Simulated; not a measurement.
## Stack of Ta2CS2 MXene under honeycomb GaN, shifted by a third of the diagonal in a perpendicular field

Wanted: the out-of-plane response of the stack of Ta2CS2 MXene under honeycomb GaN, shifted by a third of the diagonal. A positive field points along +c.

Method: plane-wave DFT, PBE-D4, built-in PAW.

### 1. The structure

The cell holds 7 atoms: 2 S, 2 Ta, 1 C, 1 N and 1 Ga. Its edges and angles: a = 3.218 Å, b = 3.218 Å, c = 49.416 Å, α = 90.0°, β = 90.0°, γ = 120.0°. Regions: layer 1: Ta2CS2 MXene, 5 atoms (2 S, 2 Ta and 1 C); layer 2: honeycomb GaN, 2 atoms (1 N and 1 Ga). Vacuum lies along c.

### 2. Relaxing the slab

The starting cell is a guess, so the in-plane lattice and the atoms are relaxed first, with the slab cut off from its images along the normal.

The input, input.yaml:

```yaml
crystal:
  lattice:
    - [3.21804, 0.0, 0.0]
    - [-1.60902, 2.7869043904, 0.0]
    - [0.0, 0.0, 49.416398078]
  atoms:
    - { symbol: S, position: [0.3333333333, 0.6666666667, 0.4067475733] }
    - { symbol: Ta, position: [0.6666666667, 0.3333333333, 0.4428747272] }
    - { symbol: C, position: [0.0, 0.0, 0.4686338936] }
    - { symbol: Ta, position: [0.3333333333, 0.6666666667, 0.4943930599] }
    - { symbol: S, position: [0.6666666667, 0.3333333333, 0.5305202139] }
    - { symbol: "N", position: [0.0, 0.0, 0.5932524267] }
    - { symbol: Ga, position: [0.6666666667, 0.3333333333, 0.5932524267] }
  periodic: [true, true, false]
kpoints:
  mp_grid: { grid: [12, 12, 1] }
hamiltonian:
  xc: pbe
  dispersion: d4
scf:
  occupations: { method: fermi_dirac, width: 0.05 }
  convergence: { dr2_threshold: 1.0e-09 }
relax:
  f_tol: 0.004
  max_steps: 90
  cell: {}
output:
  write_potential: true
  write_density: true
  volumetric_format: npy
```

Launch:

```bash
dft run input.yaml --threads 2 --pin off --max-ram 3072MiB --backend cpu --events-out ev --progress --plain --runs-dir out
```

Numbers of over 12 decimals in the logs are rounded to 6 here.

Log:

```text
Warning: relax.cell: scf.convergence.dr2_threshold = 1e-9 eV is looser than the 1.89563215276e-10 eV advised for a relaxation that steers and ends on the stress (1e-10 eV for each atom of the cell: 7, times the square of relax.cell.stress_2d_tol = 0.05 N/m over 19.2 Å (the atoms' height at the walk's start and 5 Å past either face), 2.602e-2 GPa, over a crystal's default 0.05). What an SCF threshold leaves in a stress goes as its square root, and in the free energy as the threshold itself, and one threshold admits the most on a small cell: [figures from the program's tests cut] Set scf.convergence.dr2_threshold to 1.89563215276e-10 eV or tighter. [rest of the remark cut]
Engine: dft, x86_64-unknown-linux-gnu
Pseudopotentials: kind: paw
Pseudopotential: S, paw, valence charge 6, recommended cutoff 420 eV (normal), S.paw
Pseudopotential: Ta, paw, valence charge 13, recommended cutoff 420 eV (normal), Ta.paw
Pseudopotential: C, paw, valence charge 4, recommended cutoff 420 eV (normal), C.paw
Pseudopotential: N, paw, valence charge 5, recommended cutoff 420 eV (normal), N.paw
Pseudopotential: Ga, paw, valence charge 13, recommended cutoff 420 eV (normal), Ga.paw
Functional definition: PBE
  parameter kappa = 0.804
  parameter beta = 0.066725
  exchange = pbe_x(kappa = kappa, mu = beta*pi^2/3)
  correlation = pbe_c(beta = beta)
Crystal: 7 atoms, lattice volume = 443.185 Å³
Basis set: ecut = 420 eV, 8817 PW (Γ), exchange–correlation on 48×48×720 points (8 copies of the dense FFT grid, shifted against one another)
Bands: 37, of which v1, the nominal top of the filled ones, is band 30 counted from 1 (29 counted from 0)
Symmetry: 6 space group operations
Space group: P3m1 (ITA 156), of the structure as read, at distance tolerance 7.6e-5 Å
k-points: 19 of 144 (time reversal used)
Non-local potential: S, projectors of the file, l = 0: 2, l = 1: 2, l = 2: 2
Non-local potential: Ta, projectors of the file, l = 0: 3, l = 1: 2, l = 2: 2, l = 3: 1
Non-local potential: C, projectors of the file, l = 0: 2, l = 1: 2, l = 2: 1
Non-local potential: N, projectors of the file, l = 0: 2, l = 1: 2, l = 2: 1
Non-local potential: Ga, projectors of the file, l = 0: 2, l = 1: 2, l = 2: 3, l = 3: 1
PAW form: soft (Blöchl's): semilocal exchange-correlation on the pseudo side does not see the compensation charge
PAW one-centre angular grid: S, 110 points (default); XC on 64 Gauss nodes
PAW one-centre angular grid: Ta, 590 points (default); XC on 64 Gauss nodes
PAW one-centre angular grid: C, 110 points (default); XC on 64 Gauss nodes
PAW one-centre angular grid: N, 110 points (default); XC on 64 Gauss nodes
PAW one-centre angular grid: Ga, 590 points (default); XC on 64 Gauss nodes
Initial density: superposition of atomic densities (neutral atoms: chi_scale 0, normalization atom), corrected by the library's trained network
Initial wavefunctions: pseudopotential atomic-orbital guess
Functional: x = pbe(κ = 0.804, μ = 0.219515), c = pbe(β = 0.066725)
SCF iter   1: F=—  HF=-26092.928598 eV  |F-HF|=—  |Δ(HF+E_count)|=         —  Δρ=2.25e-3  dr2=1.32e-1  ethr=1.77e-3  ⟨swp⟩=13.9  Hψ=5219  notcnv=0  defer=4
preconditioner: auto → LDOS  [metal: Δε(μ)=0.052 eV  Ē_g=10.168 eV  σ=0.050 eV  W_gap=0.25  n_scr=30 (ndim 8)  ℏωp=11.7 eV  f_vac=0.736  D(μ)=1.99/eV (n_scr^D=14)  β→1.0]
SCF iter   2: F=—  HF=-26092.920521 eV  |F-HF|=—  |Δ(HF+E_count)|=   8.08e-3  Δρ=1.73e-3  dr2=4.95e-2  ethr=2.20e-4  ⟨swp⟩=4.7  Hψ=1856  notcnv=0  defer=22
SCF iter   3: F=—  HF=-26092.912091 eV  |F-HF|=—  |Δ(HF+E_count)|=   8.43e-3  Δρ=6.51e-4  dr2=8.60e-3  ethr=8.25e-5  ⟨swp⟩=3.3  Hψ=1473  notcnv=0  defer=22
SCF iter   4: F=—  HF=-26092.910799 eV  |F-HF|=—  |Δ(HF+E_count)|=   1.29e-3  Δρ=1.33e-4  dr2=6.48e-4  ethr=1.43e-5  ⟨swp⟩=3.0  Hψ=1371  notcnv=0  defer=22
SCF iter   5: F=—  HF=-26092.910850 eV  |F-HF|=—  |Δ(HF+E_count)|=   5.10e-5  Δρ=4.54e-5  dr2=4.09e-5  ethr=1.08e-6  ⟨swp⟩=3.1  Hψ=1344  notcnv=0  defer=22
SCF iter   6: F=—  HF=-26092.910861 eV  |F-HF|=—  |Δ(HF+E_count)|=   1.08e-5  Δρ=1.37e-5  dr2=3.03e-6  ethr=6.82e-8  ⟨swp⟩=3.3  Hψ=1560  notcnv=0  defer=22
SCF iter   7: F=—  HF=-26092.910739 eV  |F-HF|=—  |Δ(HF+E_count)|=   1.22e-4  Δρ=6.14e-6  dr2=4.45e-7  ethr=5.04e-9  ⟨swp⟩=3.4  Hψ=1563  notcnv=0  defer=21
SCF iter   8: F=—  HF=-26092.910739 eV  |F-HF|=—  |Δ(HF+E_count)|=   2.49e-7  Δρ=1.75e-6  dr2=3.26e-8  ethr=7.42e-10  ⟨swp⟩=3.1  Hψ=1481  notcnv=0  defer=21
SCF iter   9: F=—  HF=-26092.910739 eV  |F-HF|=—  |Δ(HF+E_count)|=   3.23e-8  Δρ=6.44e-7  dr2=1.36e-9  ethr=5.43e-11  ⟨swp⟩=3.3  Hψ=1609  notcnv=0  defer=21
SCF iter  10: F=-26092.910739 eV  HF=-26092.910739 eV  |F-HF|=6.14e-9  |Δ(HF+E_count)|=   5.29e-8  Δρ=1.53e-7  dr2=1.76e-10  ethr=1.67e-12  ⟨swp⟩=13.2  Hψ=6371  notcnv=0
SCF 1 converged in 10 iterations: F = -26092.910739 eV  dr2 = 1.76e-10
  greatest PAW one-centre occupation: 0.999 electrons in one spin orbital (limit 2), on the Ta atom at site 3 (counted from 0), in its partial waves of l = 0
relax step   1: F+E_penalty+E_count = -26092.91073907 eV  Δ(F+E_penalty+E_count) = +0.000e0 eV  max|allowed force component| = 1.902e0 eV/Å  Δτ_max = 0.0000 Å  P = -4.162 N/m  Ω = 443.185 Å³  fix = [c, alpha, beta]  reactions: c -0.000 N/m  (10 SCF iters, accepted)
Crystal: 7 atoms, lattice volume = 443.287 Å³
Initial density: handed on by an earlier stage of this run
Initial wavefunctions: those handed on with the density
iter 1 solved again at ethr=4.64e-4 eV; its pass at ethr=3.10e-3 eV (dr2=2.78e-1 eV) is discarded
SCF iter   1: F=—  HF=-26093.375191 eV  |F-HF|=—  |Δ(HF+E_count)|=         —  Δρ=5.51e-3  dr2=3.29e-1  ethr=4.64e-4  ⟨swp⟩=2.6  Hψ=5361  notcnv=0
eigensolver tolerance schedule calibrated: the retry pair's looser diagonalisation under-reported the residual by θ = 0.15 (0.19/decade); ethr = c·dr2/N_el runs at the constant in force after the calibration composes with the one it found (an armed cap, an earlier calibration), c = 2.9e-2
preconditioner: auto → LDOS  [metal: Δε(μ)=0.044 eV  Ē_g=10.268 eV  σ=0.050 eV  W_gap=0.21  n_scr=30 (ndim 8)  ℏωp=11.7 eV  f_vac=0.742  D(μ)=2.11/eV (n_scr^D=14)  β→1.0]
SCF iter   2: F=—  HF=-26093.349216 eV  |F-HF|=—  |Δ(HF+E_count)|=   2.60e-2  Δρ=2.34e-3  dr2=6.82e-2  ethr=1.58e-4  ⟨swp⟩=5.3  Hψ=1955  notcnv=0  defer=1
SCF iter   3: F=—  HF=-26093.335028 eV  |F-HF|=—  |Δ(HF+E_count)|=   1.42e-2  Δρ=8.12e-4  dr2=9.01e-3  ethr=3.28e-5  ⟨swp⟩=4.3  Hψ=2101  notcnv=0  defer=6
SCF iter   4: F=—  HF=-26093.332947 eV  |F-HF|=—  |Δ(HF+E_count)|=   2.08e-3  Δρ=1.58e-4  dr2=3.68e-4  ethr=4.33e-6  ⟨swp⟩=3.8  Hψ=2004  notcnv=0  defer=6
[...]
SCF iter   9: F=—  HF=-26093.373542 eV  |F-HF|=—  |Δ(HF+E_count)|=   3.00e-7  Δρ=1.96e-6  dr2=4.73e-8  ethr=5.79e-10  ⟨swp⟩=3.6  Hψ=1540  notcnv=0  defer=22
SCF iter  10: F=—  HF=-26093.373542 eV  |F-HF|=—  |Δ(HF+E_count)|=   1.09e-7  Δρ=6.59e-7  dr2=6.05e-9  ethr=7.89e-11  ⟨swp⟩=3.2  Hψ=1437  notcnv=0  defer=22
SCF iter  11: F=-26093.373542 eV  HF=-26093.373542 eV  |F-HF|=2.20e-8  |Δ(HF+E_count)|=   5.98e-8  Δρ=1.94e-7  dr2=3.53e-10  ethr=1.67e-12  ⟨swp⟩=13.7  Hψ=6584  notcnv=0
SCF 3 converged in 11 iterations: F = -26093.373542 eV  dr2 = 3.53e-10
relax step   3: F+E_penalty+E_count = -26093.37354235 eV  Δ(F+E_penalty+E_count) = -4.073e-2 eV  max|allowed force component| = 1.385e-1 eV/Å  Δτ_max = 0.1954 Å  P = +1.165 N/m  Ω = 447.921 Å³  energy of the carried Pulay correction = -1.191e-3 eV  fix = [c, alpha, beta]  reactions: c +0.000 N/m  (11 SCF iters, accepted)
[...]
relax step   4: F+E_penalty+E_count = -26093.37616772 eV  Δ(F+E_penalty+E_count) = -2.625e-3 eV  max|allowed force component| = 7.068e-2 eV/Å  Δτ_max = 0.1205 Å  P = +0.404 N/m  Ω = 449.706 Å³  energy of the carried Pulay correction = -1.637e-3 eV  fix = [c, alpha, beta]  reactions: c +0.000 N/m  (10 SCF iters, accepted)
[...]
relax step   5: F+E_penalty+E_count = -26093.37809890 eV  Δ(F+E_penalty+E_count) = -1.931e-3 eV  max|allowed force component| = 2.858e-2 eV/Å  Δτ_max = 0.0569 Å  P = +0.110 N/m  Ω = 450.004 Å³  energy of the carried Pulay correction = -1.712e-3 eV  fix = [c, alpha, beta]  reactions: c +0.000 N/m  (9 SCF iters, accepted)
[...]
relax step   6: F+E_penalty+E_count = -26093.37814352 eV  Δ(F+E_penalty+E_count) = -4.462e-5 eV  max|allowed force component| = 5.111e-3 eV/Å  Δτ_max = 0.0069 Å  P = +0.035 N/m  Ω = 450.137 Å³  energy of the carried Pulay correction = -1.745e-3 eV  fix = [c, alpha, beta]  reactions: c +0.000 N/m  (8 SCF iters, accepted)
[...]
relax step   7: F+E_penalty+E_count = -26093.37812904 eV  Δ(F+E_penalty+E_count) = +1.448e-5 eV  max|allowed force component| = 2.192e-4 eV/Å  Δτ_max = 0.0011 Å  P = -0.001 N/m  Ω = 450.208 Å³  energy of the carried Pulay correction = -1.762e-3 eV  fix = [c, alpha, beta]  reactions: c -0.000 N/m  (6 SCF iters, accepted)
Initial wavefunctions: pseudopotential atomic-orbital guess (no wavefunctions were taken with the density)
iter 1 solved again at ethr=1.13e-7 eV; its pass at ethr=3.10e-3 eV (dr2=6.80e-5 eV) is discarded
SCF iter   1: F=—  HF=-26093.376656 eV  |F-HF|=—  |Δ(HF+E_count)|=         —  Δρ=1.03e-4  dr2=1.52e-6  ethr=1.13e-7  ⟨swp⟩=6.7  Hψ=9060  notcnv=0
preconditioner: auto → LDOS  [metal: Δε(μ)=0.026 eV  Ē_g=10.347 eV  σ=0.050 eV  W_gap=0.13  n_scr=30 (ndim 8)  ℏωp=11.6 eV  f_vac=0.749  D(μ)=2.07/eV (n_scr^D=14)  β→1.0]
SCF iter   2: F=—  HF=-26093.380049 eV  |F-HF|=—  |Δ(HF+E_count)|=   3.39e-3  Δρ=9.53e-6  dr2=4.06e-7  ethr=2.53e-9  ⟨swp⟩=4.8  Hψ=2008  notcnv=0
SCF iter   3: F=—  HF=-26093.380037 eV  |F-HF|=—  |Δ(HF+E_count)|=   1.22e-5  Δρ=6.31e-6  dr2=1.65e-7  ethr=6.77e-10  ⟨swp⟩=3.2  Hψ=1563  notcnv=0
SCF iter   4: F=—  HF=-26093.380047 eV  |F-HF|=—  |Δ(HF+E_count)|=   1.08e-5  Δρ=1.73e-6  dr2=1.43e-8  ethr=2.75e-10  ⟨swp⟩=3.0  Hψ=1362  notcnv=0
SCF iter   5: F=-26093.380049 eV  HF=-26093.380049 eV  |F-HF|=2.10e-7  |Δ(HF+E_count)|=   1.27e-6  Δρ=4.44e-7  dr2=7.35e-10  ethr=1.67e-12  ⟨swp⟩=18.3  Hψ=8343  notcnv=0
SCF 8 converged in 5 iterations: F = -26093.380049 eV  dr2 = 7.35e-10
relax step   8: F+E_penalty+E_count = -26093.38004884 eV  Δ(F+E_penalty+E_count) = -1.920e-3 eV  max|allowed force component| = 2.808e-4 eV/Å  Δτ_max = 0.0000 Å  P = +0.036 N/m  Ω = 450.208 Å³  fix = [c, alpha, beta]  reactions: c +0.000 N/m  stress off target by 3.57e-2 N/m on what of the cell is left free  SCF on the basis re-selected at this cell (its energy is not comparable with the rows above)  (5 SCF iters)
basis re-selected at this cell: Δ(F+E_penalty+E_count) = -1.920e-3 eV, ΔP = +0.037 N/m vs the last step (what re-selecting the basis moved, of the pressure what is left beyond the Pulay correction that the steps carried, after the strain that the cell walked since its last selection, with what the two solves' SCF thresholds leave and, on support functions, any second-order correction that the steps lacked; it is no m [...]
WARN: The output density's exchange-correlation potential varies sharply where the density is thin. Do not read a vacuum level from v_tot or v_xc, or from such a field of the output density. On a cell that repeats whose density bears no net charge and no dipole along the vacuum's axis use v_es (v_loc + v_h of the components); under efield.dipole_correction with no amplitude use v_es + v_field, which holds any externa [...]
SCF converged after 5 iterations
Free energy (F): -26093.380049 eV
Harris-Foulkes:  -26093.380049 eV  (|F-HF|=2.10e-7)
Internal energy: -26093.364205 eV  (E = F + TS)
E sigma→0 (E₀):  -26093.372127 eV
Entropy (-TS):   -0.015844 eV (-2.263 meV/atom)
Fermi energy:    -5.283461 eV
--- Per-component energies (eV) ---
  E_band       = -1346.004675
  E_kinetic    = 1282.580199
  E_local      = -319761.498838  (includes V_loc(G=0)·N_el)
  E_nonlocal   = 585.812678
  E_hartree    = 159002.005350
  E_xc         = -809.738515
  E_vxc        = -778.813216  (∫ρ·V_xc dr)
  E_paw        = -20212.181389  (= ΣΔE_a)
  E_vpaw       = -678.095954  (= ΣTr[D̂ρ^β])
  E_aug_tail   = 0.000279  (compensation charges beyond the density's cutoff)
  E_ewald      = 153821.599903
  E_disp       = -1.943871  (pairwise vdW)
  E_smearing   = -0.015844  (= −TS)
  E_closure    = -0.000000  (closes the sum)
  Σ components = -26093.380049   (vs F -26093.380049, Δ=0.00e0)
--- Forces (eV/Å), atoms counted from 1 ---
  atom   1  S      0.00000000    -0.00000000     0.00013651
  atom   2  Ta     0.00000000    -0.00000000     0.00000317
  atom   3  C     -0.00000000    -0.00000000     0.00001006
  atom   4  Ta     0.00000000     0.00000000    -0.00008549
  atom   5  S      0.00000000     0.00000000     0.00013204
  atom   6  N      0.00000000     0.00000000     0.00007197
  atom   7  Ga     0.00000000    -0.00000000    -0.00028294
  max |Σ_I F_I| component: 1.47e-5 eV/Å
--- 2D stress c σ (N/m, compression-positive) ---
        0.035738       0.000000      -0.000000
        0.000000       0.035738      -0.000000
       -0.000000      -0.000000       0.000000
  P = ½ c Tr σ = 0.0357 N/m
--- Band table (eV; the first three rows and the last of 19) ---
  k-point 0: bands = [... 26 lower, -6.0010, -5.8850, -5.8850, -5.5576, -5.5576, -5.4996, -3.4882, -3.4882, ... 3 higher]
  k-point 1: bands = [... 26 lower, -6.5057, -6.4129, -6.0146, -5.8295, -5.1399, -4.9506, -3.5282, -3.3096, ... 3 higher]
  k-point 2: bands = [... 26 lower, -6.9197, -6.7809, -6.3615, -6.3499, -4.7890, -4.4929, -3.4788, -2.8416, ... 3 higher]
  k-point 18: bands = [... 26 lower, -9.0218, -8.8173, -5.6129, -4.4746, -4.3844, -4.3627, -2.3734, -2.2442, ... 3 higher]
  the weakly bound empty levels are not read free of the cell's end (no_gap_told)
--- Relaxed structure (7 steps of the walk, 7 accepted, 1 SCFs on fresh bases) ---
  F+E_penalty+E_count = -26093.38004884 eV   max|allowed force component| = 2.808e-4 eV/Å   (the final SCF, on the basis selected at the relaxed cell)
  cell:  # Å, volume = 450.2082 Å³
    - [3.243440, 0, 0]
    - [-1.621720, 2.808901, 0]
    - [0, 0, 49.416398078]
  atoms:
    - { symbol: S, position: [0.333333, 0.666667, 0.413708] }
    - { symbol: Ta, position: [0.666667, 0.333333, 0.446770] }
    - { symbol: C, position: [1.7212442508710893e-17, 7.401486830888148e-17, 0.470820] }
    - { symbol: Ta, position: [0.333333, 0.666667, 0.494918] }
    - { symbol: S, position: [0.666667, 0.333333, 0.527888] }
    - { symbol: N, position: [9.133189337232402e-18, 7.401486830888225e-17, 0.588330] }
    - { symbol: Ga, position: [0.666667, 0.333333, 0.587239] }
```

Elapsed: 2.7 min, on 2 threads of AMD EPYC 7B13 (Zen 3), shared host; peak memory 0.87 GiB; 5.3 min of CPU time.

Relaxation path:

```tsv
step	energy less that of the first step (eV)	largest force component (eV/Å)	volume (Å³)
1	0.0000	1.9025	443.18
2	-0.4221	0.2843	443.29
3	-0.4628	0.1385	447.92
4	-0.4654	0.0707	449.71
5	-0.4674	0.0286	450.00
6	-0.4674	0.0051	450.14
7	-0.4674	0.0002	450.21
8*	-0.4693	0.0003	450.21
```

Relaxation steps marked * repeat the geometry before them on a plane-wave basis chosen anew for their cell, so energy and pressure can jump there.

Forces are held to the 6 operations that the run works with; a distortion that breaks them can't arise in this run.

```tsv
cell as run	before	after	change
a (Å)	3.218	3.243	+0.8 %
b (Å)	3.218	3.243	+0.8 %
```

The atoms that moved most (Å, along periodic axes as changes of fractional coordinates times the final cell, across vacuum about the mean position):

```tsv
atom	dx	dy	dz	length
S1	0.000	0.000	0.344	0.344
Ga7	0.000	0.000	-0.297	0.297
N6	0.000	0.000	-0.243	0.243
Ta2	0.000	0.000	0.193	0.193
S5	0.000	0.000	-0.130	0.130
C3	0.000	0.000	0.108	0.108
Ta4	0.000	0.000	0.026	0.026
```

Numbers from this step:

```yaml
energy_at_zero_smearing: -26093.3721 eV
```

The lattice constant a goes from 3.218 to 3.243 Å.

[end of part 1 of 3]

[Logs are printed without paths, hosts, clocks, repeated set-up lines and the standing remarks that a program may print on its own settings, such as how far it seeks lower states.]

[Hosts, paths, dates, database ids (printed as entryN), source tags and the programs' standing remarks are cut or masked in the printed files.]

[Maps of the electrostatic potential energy from the program leave out the sawtooth potential of an applied field or a dipole correction, so their vacuum need not be flat; planar profiles and work functions include it.]
